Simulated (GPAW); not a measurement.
**Ballistic transport through a Sn chain with a Si atom on top of one atom, from relaxation to T(E)**

Aim: the conductance of a Sn chain with a Si atom on top of one atom after relaxation, and whether geometry, basis or functional moves it most.

Method: GPAW LCAO, PAW setups; relaxation of the junction within the symmetry of its start, lead ends held, in the first sound run; inputs show where later runs differ, in GPAW 26.7.0.

Most raw output is cut from this account.

## Step 1: The structure

The cell holds 14 atoms: 13 Sn and 1 Si. Its edges and angles: a = 9.000 Å, b = 9.000 Å, c = 35.750 Å, α = 90.0°, β = 90.0°, γ = 90.0°. Regions: left lead, 6 atoms (6 Sn); channel, 2 atoms (1 Sn and 1 Si); right lead, 6 atoms (6 Sn). Vacuum lies along a and b. The structure is stacked along c, and the current runs across the ab planes.

## Step 2: Relaxation

Transmission follows bond lengths closely, so the atoms between the held lead ends are relaxed first, within whatever symmetry the start has.

The input, run.py:

```python
import json
from ase import Atoms
from ase.constraints import FixAtoms
from ase.optimize import BFGS
from gpaw import GPAW, FermiDirac

device = Atoms(
    ['Sn', 'Sn', 'Sn', 'Sn', 'Sn', 'Sn', 'Sn', 'Si', 'Sn', 'Sn', 'Sn', 'Sn', 'Sn', 'Sn'],
    positions=[
        [4.50000, 4.50000, 1.37500],
        [4.50000, 4.50000, 4.12500],
        [4.50000, 4.50000, 6.87500],
        [4.50000, 4.50000, 9.62500],
        [4.50000, 4.50000, 12.37500],
        [4.50000, 4.50000, 15.12500],
        [4.50000, 4.50000, 17.87500],
        [6.86960, 4.50000, 17.87500],
        [4.50000, 4.50000, 20.62500],
        [4.50000, 4.50000, 23.37500],
        [4.50000, 4.50000, 26.12500],
        [4.50000, 4.50000, 28.87500],
        [4.50000, 4.50000, 31.62500],
        [4.50000, 4.50000, 34.37500]],
    cell=[[9.0, 0.0, 0.0], [0.0, 9.0, 0.0], [0.0, 0.0, 35.75]],
    pbc=True)

device.set_constraint(FixAtoms([0, 1, 2, 3, 4, 9, 10, 11, 12, 13]))
device.calc = GPAW(mode='lcao', basis='dzp', xc='PBE', h=0.18,
                   kpts={'size': (1, 1, 2), 'gamma': True},
                   symmetry={'tolerance': 1e-3, 'extra_ids': [1, 1, 1, 1, 1, 0, 0, 0, 0, 1, 1, 1, 1, 1]},
                   occupations=FermiDirac(0.1), maxiter=250,
                   mixer=dict(beta=0.1, nmaxold=8, weight=100.0),
                   convergence=dict(density=0.0001), txt='relax.txt')
path = []
opt = BFGS(device, maxstep=0.15)
opt.attach(lambda: path.append((device.get_potential_energy(), device.positions.tolist(), device.get_forces().tolist())))
relaxed = bool(opt.run(fmax=0.05, steps=50))
json.dump(dict(relaxed=relaxed, path=path, positions=device.positions.tolist(), moments=device.get_magnetic_moments().tolist(),
               forces=device.get_forces(apply_constraint=False).tolist()), open('result.json', 'w'))
```

Run with:

```
> OMP_NUM_THREADS=1 OPENBLAS_NUM_THREADS=1 python run.py
```

Run time: 13 min. Hardware: 1 thread of Arm Neoverse V1, shared host; peak memory 1.6 GiB.

Step by step:

| step | energy less that of the first step (eV) | largest force (eV/Å) |
| --- | --- | --- |
| 1 | 0.0000 | 2.1756 |
| 2 | -0.0895 | 1.5356 |
| 3 | -0.1824 | 0.6104 |
| 4 | -0.2038 | 0.4695 |
| 5 | -0.2334 | 0.8573 |
| 6 | -0.3069 | 1.3193 |
| 7 | -0.4069 | 1.6236 |
| 8 | -0.5468 | 1.7863 |
| 9 | -0.9381 | 1.8373 |
| 10 | -1.2911 | 1.8684 |
| 11 | -1.5673 | 1.7720 |
| 12 | -1.7050 | 1.2721 |
| 13 | -1.7521 | 1.1761 |
| 14 | -1.8399 | 0.9411 |
| 15 | -1.9170 | 0.8268 |
| 16 | -2.0309 | 0.4689 |
| 17 | -2.0625 | 0.1032 |
| 18 | -2.0653 | 0.0193 |

The atoms that moved most (Å):

| atom | dx | dy | dz | length |
| --- | --- | --- | --- | --- |
| Sn7 | -0.969 | 0.000 | 0.000 | 0.969 |
| Sn9 | 0.776 | 0.000 | -0.387 | 0.867 |
| Sn6 | 0.776 | 0.000 | 0.387 | 0.867 |
| Si8 | -0.504 | 0.000 | 0.000 | 0.504 |

Final coordinates:

```cif
data_structure
_symmetry_space_group_name_H-M 'P 1'
_symmetry_Int_Tables_number 1
_cell_length_a 9.0000
_cell_length_b 9.0000
_cell_length_c 35.7500
_cell_angle_alpha 90.000
_cell_angle_beta 90.000
_cell_angle_gamma 90.000
_cell_volume 2895.75
loop_
_atom_site_label
_atom_site_type_symbol
_atom_site_fract_x
_atom_site_fract_y
_atom_site_fract_z
_atom_site_occupancy
Sn1 Sn 0.50000 0.50000 0.03846 1
Sn2 Sn 0.50000 0.50000 0.11538 1
Sn3 Sn 0.50000 0.50000 0.19231 1
Sn4 Sn 0.50000 0.50000 0.26923 1
Sn5 Sn 0.50000 0.50000 0.34615 1
Sn6 Sn 0.58625 0.50000 0.43391 1
Sn7 Sn 0.39230 0.50000 0.50000 1
Si8 Si 0.70727 0.50000 0.50000 1
Sn9 Sn 0.58625 0.50000 0.56609 1
Sn10 Sn 0.50000 0.50000 0.65385 1
Sn11 Sn 0.50000 0.50000 0.73077 1
Sn12 Sn 0.50000 0.50000 0.80769 1
Sn13 Sn 0.50000 0.50000 0.88462 1
Sn14 Sn 0.50000 0.50000 0.96154 1
```

The relaxation lowered the energy of the cell by 2.07 eV (energies extrapolated to zero smearing; the optimiser's log prints free energies). The largest force left on a free atom is 0.019 eV/Å.

## Step 3: Double-zeta polarised basis

The script solves lead and junction separately, takes H and S in the orbital basis, and joins semi-infinite leads through their self-energies; the dzp basis is the working standard.

This step: GPAW LCAO, PAW setups; Landauer transmission from Green's functions with principal layers (ASE), zero bias (GPAW 26.7.0).

The input, run.py:

```python
import json
import numpy as np
from ase import Atoms
from ase.transport.calculators import TransportCalculator
from gpaw import GPAW, FermiDirac
from gpaw.lcao.tools import get_lcao_hamiltonian
from scipy.linalg import eigh

# The junction with lead layers at both ends, along the third cell vector
device = Atoms(
    ['Sn', 'Sn', 'Sn', 'Sn', 'Sn', 'Sn', 'Sn', 'Si', 'Sn', 'Sn', 'Sn', 'Sn', 'Sn', 'Sn'],
    positions=[
        [4.50000, 4.50000, 1.37500],
        [4.50000, 4.50000, 4.12500],
        [4.50000, 4.50000, 6.87500],
        [4.50000, 4.50000, 9.62500],
        [4.50000, 4.50000, 12.37500],
        [5.27623, 4.50000, 15.51214],
        [3.53070, 4.50000, 17.87500],
        [6.36545, 4.50000, 17.87500],
        [5.27623, 4.50000, 20.23786],
        [4.50000, 4.50000, 23.37500],
        [4.50000, 4.50000, 26.12500],
        [4.50000, 4.50000, 28.87500],
        [4.50000, 4.50000, 31.62500],
        [4.50000, 4.50000, 34.37500]],
    cell=[[9.0, 0.0, 0.0], [0.0, 9.0, 0.0], [0.0, 0.0, 35.75]],
    pbc=True)

# One principal layer of the lead: the first 3 atoms of the device
lead = Atoms(
    ['Sn', 'Sn', 'Sn'],
    positions=[
        [4.50000, 4.50000, 1.37500],
        [4.50000, 4.50000, 4.12500],
        [4.50000, 4.50000, 6.87500]],
    cell=[[9.0, 0.0, 0.0], [0.0, 9.0, 0.0], [0.0, 0.0, 8.25]],
    pbc=True)

settings = dict(mode='lcao', basis='dzp', xc='PBE', h=0.2,
                occupations=FermiDirac(0.1), maxiter=250,
                mixer=dict(beta=0.1, nmaxold=8, weight=100.0),
                convergence=dict(density=0.0001))
energies = np.arange(-2, 2 + 1e-9, 0.025)
eta = 0.0001
n1, n2 = 1, 1
# k and -k transmit alike, so half of the mesh across the current serves
mesh = [(i, j) for i in range(n1) for j in range(n2) if (i, j) <= (-i % n1, -j % n2)]
weights = np.array([1 if (i, j) == (-i % n1, -j % n2) else 2 for i, j in mesh]) / (n1 * n2)

# [... helper functions left out ...]
fermi_lead = ground_state(lead, (1, 1, 14), 'lead.txt')
fermi_device = ground_state(device, (1, 1, 2), 'device.txt')
# [... loop over the mesh left out, but for ...]
        # Shift the lead onto the potential of the device's first layer
        shift = ((H[:, 0, 0] - H0[:, 0, 0]) / S0[0, 0]).real.mean()
# [...]
kT = 8.617333e-5 * 300
bias = [0.1, 0.2, 0.5, 1.0, 1.5, 2.0]
# [... integrals and printing left out ...]
```

Run time: 68 s. Hardware: 1 thread; peak memory 1.2 GiB.

This step gave:

```yaml
conductance: 1.269 G₀
thermopower: -7.447 μV/K
largest_coupling_past_the_next_principal_layer: 3.84e-7 eV
largest_misfit_of_the_first_principal_layer: 0.05423 eV
shift_that_aligns_the_lead: -0.003329 eV
basis_functions_of_the_junction: 312
basis_functions_of_a_principal_layer: 69
transmission_at_the_fermi_level_one_spin: 1.270
```

One spin. Transmission, zone mean against energy, zero at the Fermi level:

energy (eV), transmission, zone mean and a bar:
```
   -2.000       0.77 ############
   -1.900       0.82 #############
   -1.800       0.86 ##############
   -1.700       0.90 ##############
   -1.600       0.93 ###############
   -1.500       0.96 ###############
   -1.400       0.98 ################
   -1.300       1.00 ################
   -1.200       0.10 ##
   -1.175       0.27 ####
   -1.100       0.00 
   -1.000       0.53 #########
   -0.900       0.68 ###########
   -0.800       0.66 ###########
   -0.700       0.68 ###########
   -0.600       0.72 ############
   -0.500       0.76 ############
   -0.400       0.80 #############
   -0.300       0.88 ##############
   -0.200       1.00 ################
   -0.100       1.14 ##################
    0.000       1.27 ####################
    0.100       1.40 ######################
    0.200       1.52 #########################
    0.300       1.65 ##########################
    0.400       1.71 ###########################
    0.500       1.64 ##########################
    0.600       1.49 ########################
    0.700       1.35 ######################
    0.800       1.26 ####################
    0.900       1.23 ####################
    1.000       1.26 ####################
    1.100       1.34 ######################
    1.200       1.49 ########################
    1.300       1.64 ##########################
    1.400       1.78 #############################
    1.450       1.86 ##############################
    1.500       1.80 #############################
    1.600       1.73 ############################
    1.700       1.62 ##########################
    1.800       1.55 #########################
    1.900       1.52 #########################
    2.000       1.55 #########################
```

Not self-consistent under bias; the bias window is split evenly. Table of current through one cell, from the zero-bias transmission by bias:

| bias (V) | current through one cell, from the zero-bias transmission (μA) |
| --- | --- |
| 0.100 | 9.83 |
| 0.200 | 19.7 |
| 0.500 | 49.0 |
| 1.000 | 97.3 |
| 1.500 | 139 |
| 2.000 | 176 |

Table of transmission of the three most open eigenchannels by energy, zero at the Fermi level:

| energy (eV) | channel 1 | channel 2 | channel 3 |
| --- | --- | --- | --- |
| -2.000 | 0.773 | 0 | 0 |
| -1.900 | 0.817 | 0 | 0 |
| -1.800 | 0.860 | 0 | 0 |
| -1.700 | 0.898 | 0 | 0 |
| -1.600 | 0.932 | 0 | 0 |
| -1.500 | 0.959 | 0 | 0 |
| -1.400 | 0.980 | 0 | 0 |
| -1.300 | 0.998 | 0 | 0 |
| -1.200 | 0.0999 | 0 | 0 |
| -1.100 | 4.0e-4 | 0 | 0 |
| -1.000 | 0.535 | 0 | 0 |
| -0.900 | 0.678 | 1.8e-12 | 0 |
| -0.800 | 0.655 | 0.00151 | 9.7e-4 |
| -0.700 | 0.648 | 0.0181 | 0.0173 |
| -0.600 | 0.650 | 0.0420 | 0.0297 |
| -0.500 | 0.647 | 0.0710 | 0.0384 |
| -0.400 | 0.641 | 0.116 | 0.0476 |
| -0.300 | 0.635 | 0.191 | 0.0589 |
| -0.200 | 0.632 | 0.297 | 0.0717 |
| -0.100 | 0.632 | 0.422 | 0.0838 |
| 0.000 | 0.632 | 0.546 | 0.0927 |
| 0.100 | 0.668 | 0.629 | 0.0980 |
| 0.200 | 0.800 | 0.623 | 0.101 |
| 0.300 | 0.929 | 0.612 | 0.103 |
| 0.400 | 0.998 | 0.601 | 0.108 |
| 0.500 | 0.939 | 0.590 | 0.115 |
| 0.600 | 0.786 | 0.582 | 0.127 |
| 0.700 | 0.627 | 0.577 | 0.146 |
| 0.800 | 0.577 | 0.508 | 0.173 |
| 0.900 | 0.587 | 0.429 | 0.212 |
| 1.000 | 0.611 | 0.382 | 0.263 |
| 1.100 | 0.665 | 0.358 | 0.320 |
| 1.200 | 0.762 | 0.372 | 0.353 |
| 1.300 | 0.893 | 0.407 | 0.338 |
| 1.400 | 0.989 | 0.429 | 0.360 |
| 1.500 | 0.974 | 0.441 | 0.387 |
| 1.600 | 0.851 | 0.451 | 0.425 |
| 1.700 | 0.688 | 0.476 | 0.458 |
| 1.800 | 0.544 | 0.541 | 0.464 |
| 1.900 | 0.631 | 0.470 | 0.424 |
| 2.000 | 0.738 | 0.475 | 0.336 |

Couplings past the next layer reach 3.8e-7 eV, small enough to drop; the matrix elements of the cell's first layer differ from the bulk lead's by up to 0.054 eV. That layer keeps its own values in the calculation, and only beyond it is the lead taken as perfect. The Fermi levels of lead and junction count from different zeros of potential, one for each periodic cell; with both set to zero, the small remaining shift is what aligns them. By hand: G = 1.269 × 77.48 μS = 98.3 μS, a resistance of 10.2 kΩ; at 0.1 V a linear junction would pass 9.83 μA, and the integral over the bias window gives 9.83 μA. Mott's formula, S = -(π²/3)(k_B²T/e) d ln T/dE, has the prefactor 7.33 μV/K·eV at 300 K; T = 1.238 at -0.025 eV and 1.302 at 0.025 eV give a slope of 1.01 per eV and S = -7.39 μV/K, beside -7.45 μV/K from the thermal integral, which interpolates the same grid.

## Step 4: GPAW, szp: basis = "szp(dzp)"

One radial function a shell plus polarisation makes the matrices smaller; the question is what that costs.

run.py: that of step 3 with these lines changed.

```diff
@@ -39,3 +39,3 @@
 
-settings = dict(mode='lcao', basis='dzp', xc='PBE', h=0.2,
+settings = dict(mode='lcao', basis='szp(dzp)', xc='PBE', h=0.2,
                 occupations=FermiDirac(0.1), maxiter=250,
```

Run time: 48 s. Hardware: 1 thread; peak memory 1.2 GiB.

This step gave:

- conductance: 1.264 G₀
- thermopower: -7.783 μV/K
- largest coupling past the next principal layer: 3.63e-7 eV
- largest misfit of the first principal layer: 0.05928 eV
- shift that aligns the lead: -0.001801 eV
- basis functions of the junction: 191
- basis functions of a principal layer: 42
- transmission at the Fermi level (one spin): 1.265
- open channels of the lead at the Fermi level (one spin): 3

One spin. Transmission, zone mean against energy, zero at the Fermi level:

energy (eV), transmission, zone mean and a bar from the least value:
```
   -2.000       0.82 ###########
   -1.900       0.86 ############
   -1.800       0.90 ############
   -1.700       0.93 #############
   -1.600       0.96 ##############
   -1.500       0.98 ##############
   -1.400       1.00 ##############
   -1.375       1.00 ##############
   -1.300       0.97 ##############
   -1.200       0.51 ####
   -1.175       0.62 #######
   -1.100       0.33 #
   -1.000       0.29 
   -0.900       0.61 ######
   -0.800       0.64 #######
   -0.700       0.65 #######
   -0.600       0.70 ########
   -0.500       0.74 #########
   -0.400       0.79 ##########
   -0.300       0.87 ############
   -0.200       0.99 ##############
   -0.100       1.13 #################
    0.000       1.26 ####################
    0.100       1.40 ######################
    0.200       1.53 #########################
    0.300       1.65 ############################
    0.400       1.71 #############################
    0.500       1.65 ############################
    0.600       1.49 ########################
    0.700       1.34 #####################
    0.800       1.25 ###################
    0.900       1.22 ###################
    1.000       1.25 ###################
    1.100       1.34 #####################
    1.200       1.48 ########################
    1.300       1.68 ############################
    1.400       1.75 ##############################
    1.450       1.77 ##############################
    1.500       1.75 ##############################
    1.600       1.64 ###########################
    1.700       1.52 #########################
    1.800       1.44 #######################
    1.900       1.42 #######################
    2.000       1.45 #######################
```

Crossings of the lead's bands, unfolded to its shortest repeat. Table of open channels, zone mean by energy, zero at the Fermi level:

energy (eV), open channels, zone mean and a bar from the least value:
```
   -2.000       1.00 
   -1.800       1.00 
   -1.600       1.00 
   -1.400       1.00 
   -1.200       1.00 
   -1.000       1.00 
   -0.800       1.00 
   -0.600       3.00 ##############################
   -0.400       3.00 ##############################
   -0.200       3.00 ##############################
    0.000       3.00 ##############################
    0.200       3.00 ##############################
    0.400       3.00 ##############################
    0.600       3.00 ##############################
    0.800       3.00 ##############################
    1.000       3.00 ##############################
    1.200       3.00 ##############################
    1.400       3.00 ##############################
    1.600       3.00 ##############################
    1.800       3.00 ##############################
    2.000       3.00 ##############################
```

Not self-consistent under bias; the bias window is split evenly. Current through one cell, from the zero-bias transmission against bias:

| bias (V) | current through one cell, from the zero-bias transmission (μA) |
| --- | --- |
| 0.100 | 9.79 |
| 0.200 | 19.6 |
| 0.500 | 48.8 |
| 1.000 | 97.0 |
| 1.500 | 139 |
| 2.000 | 173 |

Transmission of the three most open eigenchannels against energy, zero at the Fermi level:

| energy (eV) | channel 1 | channel 2 | channel 3 |
| --- | --- | --- | --- |
| -2.000 | 0.819 | 0 | 0 |
| -1.900 | 0.861 | 0 | 0 |
| -1.800 | 0.900 | 0 | 0 |
| -1.700 | 0.933 | 0 | 0 |
| -1.600 | 0.962 | 0 | 0 |
| -1.500 | 0.983 | 0 | 0 |
| -1.400 | 0.997 | 0 | 0 |
| -1.300 | 0.971 | 0 | 0 |
| -1.200 | 0.512 | 0 | 0 |
| -1.100 | 0.329 | 0 | 0 |
| -1.000 | 0.295 | 0 | 0 |
| -0.900 | 0.605 | 0 | 0 |
| -0.800 | 0.637 | 2.1e-9 | 1.3e-9 |
| -0.700 | 0.623 | 0.0156 | 0.0145 |
| -0.600 | 0.632 | 0.0392 | 0.0273 |
| -0.500 | 0.635 | 0.0678 | 0.0366 |
| -0.400 | 0.632 | 0.112 | 0.0462 |
| -0.300 | 0.629 | 0.184 | 0.0577 |
| -0.200 | 0.629 | 0.287 | 0.0707 |
| -0.100 | 0.630 | 0.413 | 0.0833 |
| 0.000 | 0.632 | 0.540 | 0.0930 |
| 0.100 | 0.665 | 0.631 | 0.0989 |
| 0.200 | 0.798 | 0.626 | 0.102 |
| 0.300 | 0.929 | 0.617 | 0.105 |
| 0.400 | 0.998 | 0.607 | 0.109 |
| 0.500 | 0.936 | 0.597 | 0.117 |
| 0.600 | 0.775 | 0.590 | 0.129 |
| 0.700 | 0.609 | 0.586 | 0.147 |
| 0.800 | 0.588 | 0.485 | 0.175 |
| 0.900 | 0.599 | 0.404 | 0.214 |
| 1.000 | 0.626 | 0.354 | 0.266 |
| 1.100 | 0.682 | 0.327 | 0.326 |
| 1.200 | 0.785 | 0.380 | 0.317 |
| 1.300 | 0.915 | 0.416 | 0.344 |
| 1.400 | 0.997 | 0.438 | 0.316 |
| 1.500 | 0.951 | 0.455 | 0.340 |
| 1.600 | 0.803 | 0.465 | 0.372 |
| 1.700 | 0.633 | 0.473 | 0.416 |
| 1.800 | 0.488 | 0.480 | 0.475 |
| 1.900 | 0.554 | 0.486 | 0.378 |
| 2.000 | 0.656 | 0.492 | 0.297 |

The conductance, 1.26 G₀, lies 0.4 % below that of the dzp run.

## Step 5: Minimal basis

The minimal basis is the cheapest rung: no second zeta and no polarisation.

run.py: that of step 4 with these lines changed.

```diff
@@ -39,3 +39,3 @@
 
-settings = dict(mode='lcao', basis='szp(dzp)', xc='PBE', h=0.2,
+settings = dict(mode='lcao', basis='sz(dzp)', xc='PBE', h=0.2,
                 occupations=FermiDirac(0.1), maxiter=250,
```

It took 34 s on 1 thread; peak memory 1.1 GiB.

Numbers from this step:

- conductance: 1.311 G₀
- thermopower: -7.520 μV/K
- largest coupling past the next principal layer: 4.07e-7 eV
- largest misfit of the first principal layer: 0.08071 eV
- shift that aligns the lead: -9.57e-4 eV
- basis functions of the junction: 121
- basis functions of a principal layer: 27
- transmission at the Fermi level (one spin): 1.312

One spin. The transmission, zone mean by energy, zero at the Fermi level:

| energy (eV) | transmission, zone mean |
| --- | --- |
| -2.000 | 0.862 |
| -1.900 | 0.902 |
| -1.800 | 0.939 |
| -1.700 | 0.970 |
| -1.600 | 0.992 |
| -1.525 | 0.999 |
| -1.500 | 0.997 |
| -1.400 | 0.837 |
| -1.300 | 0.582 |
| -1.200 | 0.883 |
| -1.100 | 0.726 |
| -1.000 | 0.0896 |
| -0.900 | 0.561 |
| -0.800 | 0.624 |
| -0.700 | 0.684 |
| -0.600 | 0.727 |
| -0.500 | 0.767 |
| -0.400 | 0.823 |
| -0.300 | 0.909 |
| -0.200 | 1.03 |
| -0.100 | 1.17 |
| 0.000 | 1.31 |
| 0.100 | 1.44 |
| 0.200 | 1.56 |
| 0.300 | 1.67 |
| 0.400 | 1.72 |
| 0.500 | 1.66 |
| 0.600 | 1.51 |
| 0.700 | 1.35 |
| 0.800 | 1.24 |
| 0.900 | 1.18 |
| 1.000 | 1.18 |
| 1.100 | 1.22 |
| 1.200 | 1.32 |
| 1.300 | 1.47 |
| 1.400 | 1.66 |
| 1.500 | 1.81 |
| 1.550 | 1.84 |
| 1.600 | 1.84 |
| 1.700 | 1.75 |
| 1.800 | 1.65 |
| 1.900 | 1.58 |
| 2.000 | 1.58 |

The conductance, 1.31 G₀, lies 3.3 % above that of the dzp run.

[end of part 1 of 2]

[Logs are printed without paths, hosts, clocks, repeated set-up lines and the standing remarks that a program may print on its own settings, such as how far it seeks lower states.]

[Hosts, paths, dates, database ids (printed as entryN), source tags and the programs' standing remarks are cut or masked in the printed files.]
